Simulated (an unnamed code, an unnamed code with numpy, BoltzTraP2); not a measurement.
# CsKCl2 (invented, CuAu-ordered zincblende type): deformation potentials from strained cells, part 2 of 2

Wanted: volume and shear deformation potentials of CsKCl2 (invented, CuAu-ordered zincblende type), with elastic constants from the same runs. The cell was relaxed beforehand at this level; its volume lies 1.4 % over that of the starting entry.

unnamed code; DFT PBE, scalar-relativistic, plane waves, PAW.

So far. Step 5 (Strained cell: uniform, -0.5 %): The pressure is 0.15 GPa.

**9. Strained cell: along z, -0.5 %**

The opposite sign, so that central differences cancel the even orders.

The cell differs from the one that the last finished run ended in (c 7.481 → 7.407 Å).

File input.yaml:

```yaml
crystal:
  lattice:
    - [5.2544701174, 0.0, 0.0]
    - [0.0, 5.2544701174, 0.0]
    - [0.0, 0.0, 7.4066553025]
  atoms:
    - { symbol: K, position: [0.0, 0.0, 0.0] }
    - { symbol: Cs, position: [0.5, 0.5, 0.5] }
    - { symbol: Cl, position: [0.0, 0.5, 0.2189097041] }
    - { symbol: Cl, position: [0.5, 0.0, 0.7810902959] }
kpoints:
  mp_grid: { grid: [4, 4, 4] }
hamiltonian:
  xc: pbe
scf:
  occupations: { method: gaussian, width: 0.01 }
  n_extra_bands: 7
output:
  forces: true
  stress: true
  eigenvalues: true
  eigenstates: { kpoints: [[0.0, 0.0, 0.0], [0.5, 0.5, 0.0]] }
  write_potential: true
  volumetric_format: npy
relax:
  adjacent_minimum: "off"
  f_tol: 0.002
  max_steps: 30
```

The run is started by

```
$ dft run input.yaml --threads 2 --pin off --max-ram 5120MiB --backend cpu --events-out ev --progress --plain --runs-dir out
```

Numbers of over 12 decimals in the logs are rounded to 6 here.

The log of the run:

```text
[...]
Crystal: 4 atoms, lattice volume = 204.494 Å³
Basis set: ecut = 420 eV, 4001 PW (Γ), exchange–correlation on 72×72×100 points (8 copies of the dense FFT grid, shifted against one another)
Bands: 23, of which v1, the nominal top of the filled ones, is band 16 counted from 1 (15 counted from 0)
Symmetry: 8 space group operations
[...]
k-point 17: bands = [... 12 lower, -1.0892, -0.9602, -0.9457, -0.9457, 5.3193, 5.4110, 5.4110, 6.6168, ... 3 higher]
--- Relaxed structure (2 steps of the walk, 2 accepted, 0 SCFs on fresh bases) ---
  F+E_penalty+E_count = -9375.06786639 eV   max|allowed force component| = 1.759e-3 eV/Å
  atoms:
    - { symbol: K, position: [0, 0.0, 0.0] }
    - { symbol: Cs, position: [0.5, 0.5, 0.500000] }
    - { symbol: Cl, position: [0, 0.5, 0.218716] }
    - { symbol: Cl, position: [0.5, 0.0, 0.781284258103] }
[key lines of the parts left out:]
SCF converged after 4 iterations
Free energy (F): -9375.067866 eV
Fermi energy:    1.380574 eV
P = ⅓ Tr σ = 0.0500 GPa (0.500 kbar)
```

Wall time 5.9 s (2 threads of Intel Xeon Platinum 8488C (Sapphire Rapids), shared host); peak memory 0.5 GiB; 11 s of CPU time.

From the run's Fermi level; bands 1 to 16 are filled. Levels at the listed points:

```csv
k1,k2,k3,band 14 (eV),band 15 (eV),band 16 (eV),band 17 (eV),band 18 (eV),band 19 (eV)
0,0,0,-2.447,-2.329,-2.329,2.151,3.879,4.36
0.5,0.5,0,-2.336,-2.336,-2.151,3.946,4.053,4.053
```

**10. Deformation potentials**

Levels of different cells share no zero. Differences between bands need none; single edges are taken against the potential at the nuclei and a deep semicore band.

This step: DFT PBE, scalar-relativistic, plane waves, PAW (unnamed code with numpy post-processing).

This step gave:

* modulus for uniform scaling (Voigt): 9.5 GPa
* conduction volume potential: 1.342 eV, from the deepest semicore band
* valence volume potential: 2.54 eV, from the deepest semicore band
* longitudinal constants: 12.5, 12.5, 10 GPa, along x, y and z of the run's Cartesian frame, ions relaxed
* effective acoustic potentials: 1.29, 2.46 eV, electrons and holes, as the scattering model takes them: the volume part, with a shear part where a uniaxial potential or b and d were obtained; below cubic symmetry the r.m.s. over the strain directions that were run, each counted once
* bulk modulus: 9.5 GPa
* volume deformation potential of the gap: -1.198 eV, dE_gap/dlnV
* pressure coefficient of the gap: 125.7 meV/GPa

Central differences at +-0.005; hydro per unit volume strain; mean over a degenerate set; potential at the nuclei: smooth potential under a Gaussian of 0.2 Å, mean over atoms; neither reference gives absolute potentials. Deformation, by row:

```
strain        band  point  kx (Å⁻¹)  ky (Å⁻¹)  kz (Å⁻¹)  dE/d(strain), from the electrostatic potential at the nuclei (eV)  the same from the deepest semicore band (eV)  lowest branch less the mean (eV)  highest branch less the mean (eV)
 hydro  conduction      Γ         0         0         0                                                             -0.222                                         1.342                                 -                                  -
 hydro     valence      M    -0.598    -0.598         0                                                              0.976                                          2.54                                 -                                  -
    xx  conduction      Γ         0         0         0                                                             -0.196                                          1.58                                 -                                  -
    xx     valence      M    -0.598    -0.598         0                                                              1.015                                         2.791                                 -                                  -
    zz  conduction      Γ         0         0         0                                                             -0.262                                         0.902                                 -                                  -
    zz     valence      M    -0.598    -0.598         0                                                              0.907                                         2.072                                 -                                  -
```

One per cent more volume, by uniform scaling, moves the gap of 4.29 eV by -12 meV.

**11. Results**

```
modulus for uniform scaling (Voigt)     : 9.5 GPa
conduction volume potential             : 1.342 eV, from the deepest semicore band
valence volume potential                : 2.54 eV, from the deepest semicore band
longitudinal constants                  : 12.5, 12.5, 10 GPa, along x, y and z of the run's Cartesian frame, ions relaxed
effective acoustic potentials           : 1.29, 2.46 eV, electrons and holes, as the scattering model takes them: the volume part, with a shear part where a uniaxial potential or b and d were obtained; below cubic symmetry the r.m.s. over the strain directions that were run, each counted once
bulk modulus                            : 9.5 GPa
volume deformation potential of the gap : -1.198 eV, dE_gap/dlnV
pressure coefficient of the gap         : 125.7 meV/GPa
```

In words: The gap changes by -1.20 eV per unit of uniform volume strain, and by 126 meV per GPa of hydrostatic pressure. Uniform shrinking of the cell opens the gap. Differences between bands need no reference. Shifts of a single edge depend on the reference, and neither one used here is absolute. Spin–orbit coupling is left out, which can shift and split bands of the heavier elements. The structure was built on a prototype and is not known to exist; its stability against other structures was not tested.

[Launcher and loader lines and one remark on files are left out of these logs.]

[Logs are printed without paths, hosts, clocks, repeated set-up lines and the standing remarks that a program may print on its own settings, such as how far it seeks lower states.]

[Hosts, paths, dates, database ids (printed as entryN), source tags and the programs' standing remarks are cut or masked in the printed files.]
